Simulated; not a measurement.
# λ, α²F and ρ(T) of LiRh (P-6m2), part 2 of 3

How good a conductor is LiRh (P-6m2) when only phonons scatter, and how much computing does the answer need?

DFT PBEsol, scalar-relativistic, plane waves, PAW; PAW set soft_1.

So far. Step 2 (Relaxing cell and atoms): The largest force is now zero by symmetry and the largest stress component 0.0035 GPa. Step 3 (Relaxing tightly for phonons): The largest force is now zero by symmetry and the largest stress component 7.3e-5 GPa, small enough for phonons. The relaxed cell has a = 2.625, c = 4.321 Å (conventional setting).

In doubt: the program doubts the meshes or the phonons of the coupling sums (step 4), which bears on λ, Tc and transport values.

### 4. Resistivity: q 3×3×2, k 9×9×6, scattering 18×18×8

Phonons, couplings and the Boltzmann equation in one run.

Contents of input.yaml:

```yaml
crystal:
  lattice:
    - [2.6247893721, 0.0, 0.0]
    - [-1.3123946861, 2.2731342759, 0.0]
    - [0.0, 0.0, 4.3214928358]
  atoms:
    - { symbol: Li, position: [0.0, 0.0, 0.5] }
    - { symbol: Rh, position: [0.6666666667, 0.3333333333, 0.0] }
kpoints:
  mp_grid: { grid: [9, 9, 6] }
hamiltonian:
  xc: pbesol
  pseudopotentials: { kind: paw, paw: { folder: soft_1 }, xc_functional: pbe }
scf:
  occupations: { method: methfessel_paxton, width: 0.2 }
output:
  eigenvalues: true
phonons:
  method: dfpt
  qmesh: [3, 3, 2]
  temperatures: { t_max: 1000, t_step: 50 }
  qpath:
    path:
      - [[0.0, 0.0, 0.0], [0.5, 0.0, 0.0], [0.33333333, 0.33333333, 0.0], [0.0, 0.0, 0.0], [0.0, 0.0, 0.5], [0.5, 0.0, 0.5], [0.33333333, 0.33333333, 0.5], [0.0, 0.0, 0.5]]
      - [[0.5, 0.0, 0.5], [0.5, 0.0, 0.0]]
    npoints: 6
  electrical_resistivity:
    mesh: [18, 18, 8]
    temperatures: [20.0, 50.0, 80.0, 100.0, 150.0, 200.0, 273.0, 300.0, 400.0, 500.0, 600.0, 800.0]
  superconductivity: { mesh: [18, 18, 8] }
```

On the command line:

```bash
> dft run input.yaml --threads 16 --pin off --max-ram 92160MiB --backend cuda --events-out ev --progress --plain --runs-dir out --max-vram 78GiB
```

Numbers of over 12 decimals in the logs are rounded to 6 here.

The program printed:

```text
Warning: phonons: the dynamical matrix that this run interpolates holds no multipole term above the dipole-dipole one, and a site of this crystal is no centre of inversion, so its interpolated transverse optical and acoustic branches and sound speeds can stay off near Gamma, and the density of states and the thermodynamics with them. What a run solves at a wave vector of phonons.qpoints, Gamma apart, where the deck admits one, is free of this, and under fd what a larger phonons.supercell samples
[...]
Crystal: 2 atoms, lattice volume = 25.784 Å³
Basis set: ecut = 420 eV, 525 PW (Γ), exchange–correlation on 36×36×60 points (8 copies of the dense FFT grid, shifted against one another)
Bands: 14, of which v1, the nominal top of the filled ones, is band 10 counted from 1 (9 counted from 0)
Symmetry: 12 space group operations
k-points: 48 of 486 (time reversal used)
[...]
SCF iter   1: F=—  HF=-6543.833668 eV  |F-HF|=—  |Δ(HF+E_count)|=         —  Δρ=1.52e-1  dr2=1.02e1  ethr=3.10e-3  ⟨swp⟩=4.3  Hψ=3020  notcnv=0
[...]
SCF iter   2: F=—  HF=-6542.973747 eV  |F-HF|=—  |Δ(HF+E_count)|=   8.60e-1  S|Δr|=    0.00e0  Δρ=1.04e-1  dr2=5.15e0  ethr=3.10e-3  ⟨swp⟩=2.2  Hψ=1250  notcnv=0
[...]
SCF iter   9: F=-6542.059842 eV  HF=-6542.059842 eV  |F-HF|=9.09e-13  |Δ(HF+E_count)|=  4.70e-10  S|Δr|=    0.00e0  Δρ=2.66e-7  dr2=7.18e-12  ethr=1.00e-12  ⟨swp⟩=3.9  Hψ=3295  notcnv=0
SCF 1 converged in 9 iterations: F = -6542.059842 eV  dr2 = 7.18e-12
[...]
SCF iter   1: F=—  HF=-6542.059706 eV  |F-HF|=—  |Δ(HF+E_count)|=         —  Δρ=4.96e-7  dr2=5.36e-11  ethr=3.33e-8  ⟨swp⟩=3.0  Hψ=4981  notcnv=0
eigensolver tolerance schedule: the retry pair's looser diagonalisation over-reported the residual by 124145.83 of it (diagonalisation noise at an unbounded share of the residual, at the tolerance the schedule requests for it); recorded, not acted on — ethr = c·dr2/N_el stays at c = 1.0e-1
[...]
SCF iter   2: F=—  HF=-6542.059842 eV  |F-HF|=—  |Δ(HF+E_count)|=   1.36e-4  S|Δr|=    0.00e0  Δρ=4.22e-7  dr2=3.27e-11  ethr=1.00e-12  ⟨swp⟩=2.4  Hψ=1223  notcnv=0
[...]
SCF iter   4: F=-6542.059842 eV  HF=-6542.059842 eV  |F-HF|=2.73e-12  |Δ(HF+E_count)|=  9.09e-13  S|Δr|=    0.00e0  Δρ=5.46e-8  dr2=3.80e-13  ethr=1.00e-12  ⟨swp⟩=2.4  Hψ=1805  notcnv=0
SCF 2 converged in 4 iterations: F = -6542.059842 eV  dr2 = 3.80e-13
[...]
SCF 3 converged in 9 iterations: F = -6542.059842 eV  dr2 = 7.17e-12
[...]
SCF converged after 9 iterations
[...]
mean free path at 50 K (of a tensor a third of its trace): 219 nm by what each carries, 163 by the Fermi surface alone
  Hall coefficient in a weak field at 50 K (a third of the trace): 9.648e-10 m³/C (as a tensor it moves by 19.4 % between the two finest meshes); by each state's relaxation time: 1.092e-9 m³/C; by a constant relaxation time: 4.003e-10 m³/C
[...]
the resistivity times a path that all electrons share, by the Fermi surface of the deck's mesh alone (a third of the trace): 2.476e-14 Ω·m²
  not converged in the mesh (λ; λ_tr; the resistivity at 20 K by 77.80 %; the resistivity at 50 K by 86.95 %; the resistivity at 80 K by 86.95 %; the resistivity at 100 K by 86.32 %; the resistivity at 150 K by 84.42 %; the resistivity at 200 K by 82.80 %; the resistivity at 273 K by 81.13 %; the resistivity at 300 K by 80.68 %; the resistivity at 400 K by 79.41 %; the resistivity at 500 K by 78.53 %; the resistivity [...]
  vibrations of 18 cells: unjudged by the run; compare a larger repeat
  the changes of the potential over all sites missed a rigid shift's by 0.00 % (the site terms' by 0.00 %)
  at the force constants' own smearing the fine mesh and the k-points of their solves give squared frequencies that differ by 27.5 % of the larger at the most, at (0.3333, 0.3333, -0.5)
--- Superconductivity: potentials and phonons of a 3×3×2 supercell ---
           mesh         λ    ħω_log (meV)  μ* declared at (meV)
        18×18×8    0.3132          15.728               18.480
          9×9×4    0.2975          15.819               18.543
  λ by the species' shares of the modes' patterns: Li 0.0151, Rh 0.2981
  with the Fermi level up to 61.5 meV (the hardest mode) off, states and modes as they are: density of states 0.7518 to 0.8173 /eV of one spin and cell, λ 0.3040 to 0.3329
  transition temperature on the deck's mesh (K), isotropic and anisotropic, restricted to the Fermi surface (FSR) and over the full bandwidth (FBW), and the last with the density of states resolved in a narrower window:
        μ*   McMillan   Allen–Dynes      iso. FSR      iso. FBW    aniso. FSR    aniso. FBW  narrow window
      0.08      0.286         0.290         0.267         0.267         1.064         1.073          1.073
      0.10      0.132         0.134         0.121         0.120         0.757         0.761          0.762
      0.12      0.049         0.050    none_found    none_found         0.528         0.530          0.531
      0.13      0.027         0.027    none_found    none_found         0.439         0.439          0.441
      0.14      0.013         0.013    none_found    none_found         0.363         0.363          0.365
      0.16      0.002         0.002    none_found    none_found         0.247         0.246          0.248
      0.20      0.000         0.000    none_found    none_found         0.114         0.113          0.114
  none_found: no transition down to 0.1 K
  isotope coefficients −∂ln Tc/∂ln M under μ* = 0.13, the force constants as they are, of the isotropic transitions restricted to the Fermi surface and over the full bandwidth: Li - and -, Rh - and -
  gaps at the Fermi level over the full bandwidth under μ* = 0.1, 0.190 K: -0.017 to 0.170 meV
[...]
not converged in the mesh (λ, the transition temperature): between neighbouring meshes, the two finest first, λ moves by 5.02 % and the anisotropic transition temperature over the full bandwidth at μ* = 0.13 by 22.39 %; converged means that the two finest part by at most 2.00 % and 5.00 %
  vibrations of 18 cells: unjudged by the run; compare a larger repeat
[...]
```

Run time: 22 s. Hardware: 1 × NVIDIA GB200 with 16 threads of Arm Neoverse V2, shared host; peak memory 2 GiB.

Reading the cycles: dr2 is the Hartree energy of the density residual (eV), the measure of convergence; HF is the Harris–Foulkes estimate of the energy, which meets the free energy F at convergence.

Numbers from this step:

| Quantity | Value |
| --- | --- |
| zero-point energy | 0.09665 eV/cell |
| share of imaginary modes in the plain interpolation between solved wavevectors | 3.00e-4 |
| highest frequency, solved or plainly interpolated | 505.1 cm⁻¹ |
| Debye temperature (second moment) | 539 K |
| resistivity at 300 K | 241.1 μΩ cm, mean of the axes |
| coupling constant λ | 0.3132 |
| density of states at the Fermi level | 0.7907 states/eV a spin and cell |
| log mean phonon energy ħω_log | 15.73 meV |
| transport coupling constant λ_tr | 0.4459, 0.4459, 0.4562 (xx, yy, zz) |
| Drude plasma energy | 8.315, 8.315, 0.5902 eV (xx, yy, zz) |
| resistivity times mean free path | 5.198, 5.198, 732.3 × 10⁻¹⁶ Ω m² (xx, yy, zz) |
| second-moment phonon energy ħω₂ | 18.48 meV |
| coupling λ by branch | 0.168, 0.0541, 0.0818, 0.00243, 0.00343, 0.00338 (branches by rank of frequency) |

Phonon-limited, linearised Boltzmann equation on a 18x18x8 mesh. Table of resistivity by temperature; values in μΩ cm:

| temperature (K) | along x | along z |
| --- | --- | --- |
| 20 | 0.00567 | 1.41 |
| 50 | 0.282 | 60.8 |
| 80 | 0.915 | 168 |
| 100 | 1.40 | 236 |
| 150 | 2.64 | 379 |
| 200 | 3.83 | 499 |
| 273 | 5.52 | 656 |
| 300 | 6.13 | 711 |
| 400 | 8.40 | 910 |
| 500 | 10.7 | 1100 |
| 600 | 12.9 | 1278 |
| 800 | 17.4 | 1576 |

The run reports squared frequencies that differ by up to 28 % between the solve mesh and the fine mesh. The program warns of modes at or below zero frequency in the interpolation and leaves them out of its thermodynamic sums. By its own test the run is not converged in the mesh. λ = 0.313 and 241 μΩ cm at 300 K. The run's own test puts 81 % between its two finest meshes on the component of the resistivity at 300 K that moves most, so it is not converged.

### 5. Resistivity: q 3×3×2, k 12×12×6, scattering 24×24×12

The next rung changes the k mesh of the density and its response; the scattering mesh, which samples the Fermi surface.

input.yaml: that of step 4 with these lines changed.

```diff
@@ -9,3 +9,3 @@
 kpoints:
-  mp_grid: { grid: [9, 9, 6] }
+  mp_grid: { grid: [12, 12, 6] }
 hamiltonian:
@@ -27,4 +27,4 @@
   electrical_resistivity:
-    mesh: [18, 18, 8]
+    mesh: [24, 24, 12]
     temperatures: [20.0, 50.0, 80.0, 100.0, 150.0, 200.0, 273.0, 300.0, 400.0, 500.0, 600.0, 800.0]
-  superconductivity: { mesh: [18, 18, 8] }
+  superconductivity: { mesh: [24, 24, 12] }
```

The program printed:

```text
[...]
Crystal: 2 atoms, lattice volume = 25.784 Å³
Basis set: ecut = 420 eV, 525 PW (Γ), exchange–correlation on 36×36×60 points (8 copies of the dense FFT grid, shifted against one another)
Bands: 14, of which v1, the nominal top of the filled ones, is band 10 counted from 1 (9 counted from 0)
Symmetry: 12 space group operations
k-points: 76 of 864 (time reversal used)
[...]
0.13      0.111         0.112    none_found         0.100         0.777         0.772          0.776
      0.14      0.069         0.069    none_found    none_found         0.658         0.653          0.656
      0.16      0.021         0.021    none_found    none_found         0.465         0.461          0.464
      0.20      0.000         0.000    none_found    none_found         0.226         0.224          0.226
  none_found: no transition down to 0.1 K
[...]
vibrations of 18 cells: unjudged by the run; compare a larger repeat
[...]
[key lines of the parts left out:]
SCF converged after 9 iterations
```

Wall time 39 s (1 × NVIDIA GB200 with 16 threads); peak memory 2.9 GiB.

This step gave:

| Quantity | Value |
| --- | --- |
| zero-point energy | 0.09702 eV/cell |
| share of imaginary modes in the plain interpolation between solved wavevectors | 0 |
| highest frequency, solved or plainly interpolated | 505.5 cm⁻¹ |
| Debye temperature (second moment) | 540 K |
| resistivity at 300 K | 242.3 μΩ cm, mean of the axes |
| coupling constant λ | 0.3542 |
| density of states at the Fermi level | 0.7733 states/eV a spin and cell |
| log mean phonon energy ħω_log | 15.32 meV |
| transport coupling constant λ_tr | 0.5072, 0.5072, 0.4375 (xx, yy, zz) |
| Drude plasma energy | 8.458, 8.458, 0.7309 eV (xx, yy, zz) |
| resistivity times mean free path | 5.065, 5.065, 557.2 × 10⁻¹⁶ Ω m² (xx, yy, zz) |
| second-moment phonon energy ħω₂ | 18.35 meV |
| coupling λ by branch | 0.204, 0.0564, 0.0832, 0.00248, 0.00332, 0.00462 (branches by rank of frequency) |

The run reports squared frequencies that differ by up to 34 % between the solve mesh and the fine mesh. By its own test the run is not converged in the mesh. λ = 0.354 and 242 μΩ cm at 300 K, against 0.313 and 241 in the run with q 3×3×2, k 9×9×6, scattering 18×18×8 (+13.1 % and +0.5 %). By the run's own test λ moves by 16 % between its two finest scattering meshes.

### 6. Resistivity: q 6×6×3, k 18×18×9, scattering 24×24×12

The next rung changes the q mesh, which sets the reach of the force constants and couplings; the k mesh of the density and its response.

input.yaml: that of step 5 with these lines changed.

```diff
@@ -9,3 +9,3 @@
 kpoints:
-  mp_grid: { grid: [12, 12, 6] }
+  mp_grid: { grid: [18, 18, 9] }
 hamiltonian:
@@ -19,3 +19,3 @@
   method: dfpt
-  qmesh: [3, 3, 2]
+  qmesh: [6, 6, 3]
   temperatures: { t_max: 1000, t_step: 50 }
```

The program printed:

```text
[...]
Crystal: 2 atoms, lattice volume = 25.784 Å³
Basis set: ecut = 420 eV, 525 PW (Γ), exchange–correlation on 36×36×60 points (8 copies of the dense FFT grid, shifted against one another)
Bands: 14, of which v1, the nominal top of the filled ones, is band 10 counted from 1 (9 counted from 0)
Symmetry: 12 space group operations
k-points: 185 of 2916 (time reversal used)
[...]
0.13      0.037         0.038    none_found    none_found         1.191         1.190          1.196
      0.14      0.019         0.019    none_found    none_found         1.065         1.062          1.068
      0.16      0.004         0.004    none_found    none_found         0.853         0.849          0.856
      0.20      0.000         0.000    none_found    none_found         0.560         0.554          0.561
  none_found: no transition down to 0.1 K
[...]
vibrations of 108 cells: unjudged by the run; compare a larger repeat
[...]
[key lines of the parts left out:]
SCF converged after 10 iterations
```

Wall time 67 s (1 × NVIDIA GB200 with 16 threads); peak memory 4.4 GiB.

Numbers from this step:

```yaml
zero_point_energy: 0.09639 eV/cell
highest_frequency_solved_or_plainly_interpolated: 502.7 cm⁻¹
debye_temperature_second_moment: 537 K
resistivity_at_300_k: 219.9 μΩ cm, mean of the axes
coupling_constant_lambda: 0.3195
density_of_states_at_the_fermi_level: 0.7903 states/eV a spin and cell
log_mean_phonon_energy_omega_log: 16.78 meV
transport_coupling_constant_lambda_tr: 0.4971, 0.4971, 0.4009 (xx, yy, zz)
drude_plasma_energy: 8.675, 8.675, 0.7234 eV (xx, yy, zz)
resistivity_times_mean_free_path: 4.871, 4.871, 573.6 × 10⁻¹⁶ Ω m² (xx, yy, zz)
second_moment_phonon_energy_omega: 19.28 meV
coupling_lambda_by_branch: 0.165, 0.0584, 0.0867, 0.00218, 0.00307, 0.00384 (branches by rank of frequency)
```

Phonon-limited, linearised Boltzmann equation on a 24x24x12 mesh. The resistivity by temperature; values in μΩ cm:

| temperature (K) | along x | along z |
| --- | --- | --- |
| 20 | 0.00380 | 0.720 |
| 50 | 0.241 | 33.2 |
| 80 | 0.855 | 102 |
| 100 | 1.34 | 153 |
| 150 | 2.57 | 281 |
| 200 | 3.76 | 406 |
| 273 | 5.43 | 583 |
| 300 | 6.04 | 648 |
| 400 | 8.28 | 883 |
| 500 | 10.5 | 1109 |
| 600 | 12.7 | 1322 |
| 800 | 17.1 | 1672 |

By its own test the run is not converged in the mesh. λ = 0.320 and 220 μΩ cm at 300 K, against 0.354 and 242 in the run with q 3×3×2, k 12×12×6, scattering 24×24×12 (-9.8 % and -9.2 %). The run's own test puts 53 % between its two finest meshes on the component of the resistivity at 300 K that moves most, more than that change; on the next coarser mesh the mean ρ changes by -13.3 % between the two runs, against -9.2 % on the finest. By the run's own test λ moves by 23 % between its two finest scattering meshes.

### 7. Coupling and resistivity: q 6×6×3, k 24×24×12, scattering 36×36×16

The next rung changes the k mesh of the density and its response; the scattering mesh, which samples the Fermi surface.

input.yaml: that of step 6 with these lines changed.

```diff
@@ -9,3 +9,3 @@
 kpoints:
-  mp_grid: { grid: [18, 18, 9] }
+  mp_grid: { grid: [24, 24, 12] }
 hamiltonian:
@@ -27,4 +27,4 @@
   electrical_resistivity:
-    mesh: [24, 24, 12]
+    mesh: [36, 36, 16]
     temperatures: [20.0, 50.0, 80.0, 100.0, 150.0, 200.0, 273.0, 300.0, 400.0, 500.0, 600.0, 800.0]
-  superconductivity: { mesh: [24, 24, 12] }
+  superconductivity: { mesh: [36, 36, 16] }
```

The program printed:

```text
[...]
Crystal: 2 atoms, lattice volume = 25.784 Å³
Basis set: ecut = 420 eV, 525 PW (Γ), exchange–correlation on 36×36×60 points (8 copies of the dense FFT grid, shifted against one another)
Bands: 14, of which v1, the nominal top of the filled ones, is band 10 counted from 1 (9 counted from 0)
Symmetry: 12 space group operations
k-points: 427 of 6912 (time reversal used)
[...]
0.13      0.033         0.033    none_found    none_found         1.349         1.349          1.348
      0.14      0.017         0.017    none_found    none_found         1.216         1.216          1.216
      0.16      0.003         0.003    none_found    none_found         0.992         0.992          0.993
      0.20      0.000         0.000    none_found    none_found         0.674         0.676          0.676
  none_found: no transition down to 0.1 K
[...]
vibrations of 108 cells: unjudged by the run; compare a larger repeat
[...]
[key lines of the parts left out:]
SCF converged after 10 iterations
```

The job ended after 2.7 min (1 × NVIDIA GB200 with 16 threads; peak memory 9.5 GiB).

Numbers from this step:

```yaml
zero_point_energy: 0.09543 eV/cell
highest_frequency_solved_or_plainly_interpolated: 502.1 cm⁻¹
debye_temperature_second_moment: 534 K
resistivity_at_300_k: 247.2 μΩ cm, mean of the axes
coupling_constant_lambda: 0.3161
density_of_states_at_the_fermi_level: 0.789 states/eV a spin and cell
log_mean_phonon_energy_omega_log: 17.1 meV
transport_coupling_constant_lambda_tr: 0.5031, 0.5031, 0.4338 (xx, yy, zz)
drude_plasma_energy: 8.932, 8.932, 0.6948 eV (xx, yy, zz)
resistivity_times_mean_free_path: 4.724, 4.724, 635.1 × 10⁻¹⁶ Ω m² (xx, yy, zz)
second_moment_phonon_energy_omega: 19.45 meV
coupling_lambda_by_branch: 0.158, 0.0592, 0.0903, 0.00213, 0.00293, 0.00336 (branches by rank of frequency)
```

Phonon-limited, linearised Boltzmann equation on a 36x36x16 mesh. Resistivity against temperature; values in μΩ cm:

| temperature (K) | along x | along z |
| --- | --- | --- |
| 20 | 0.00293 | 0.708 |
| 50 | 0.216 | 37.5 |
| 80 | 0.793 | 118 |
| 100 | 1.25 | 178 |
| 150 | 2.43 | 324 |
| 200 | 3.55 | 465 |
| 273 | 5.13 | 660 |
| 300 | 5.71 | 730 |
| 400 | 7.83 | 981 |
| 500 | 9.94 | 1219 |
| 600 | 12.1 | 1443 |
| 800 | 16.3 | 1815 |

By its own test the run is not converged in the mesh. λ = 0.316 and 247 μΩ cm at 300 K, against 0.320 and 220 in the run with q 6×6×3, k 18×18×9, scattering 24×24×12 (-1.1 % and +12.4 %). The run's own test puts 11 % between its two finest meshes on the component of the resistivity at 300 K that moves most. By the run's own test λ moves by 13 % between its two finest scattering meshes.

[end of part 2 of 3]

[Logs are printed without paths, hosts, clocks, repeated set-up lines and the standing remarks that a program may print on its own settings, such as how far it seeks lower states.]

[Hosts, paths, dates, database ids (printed as entryN), source tags and the programs' standing remarks are cut or masked in the printed files.]
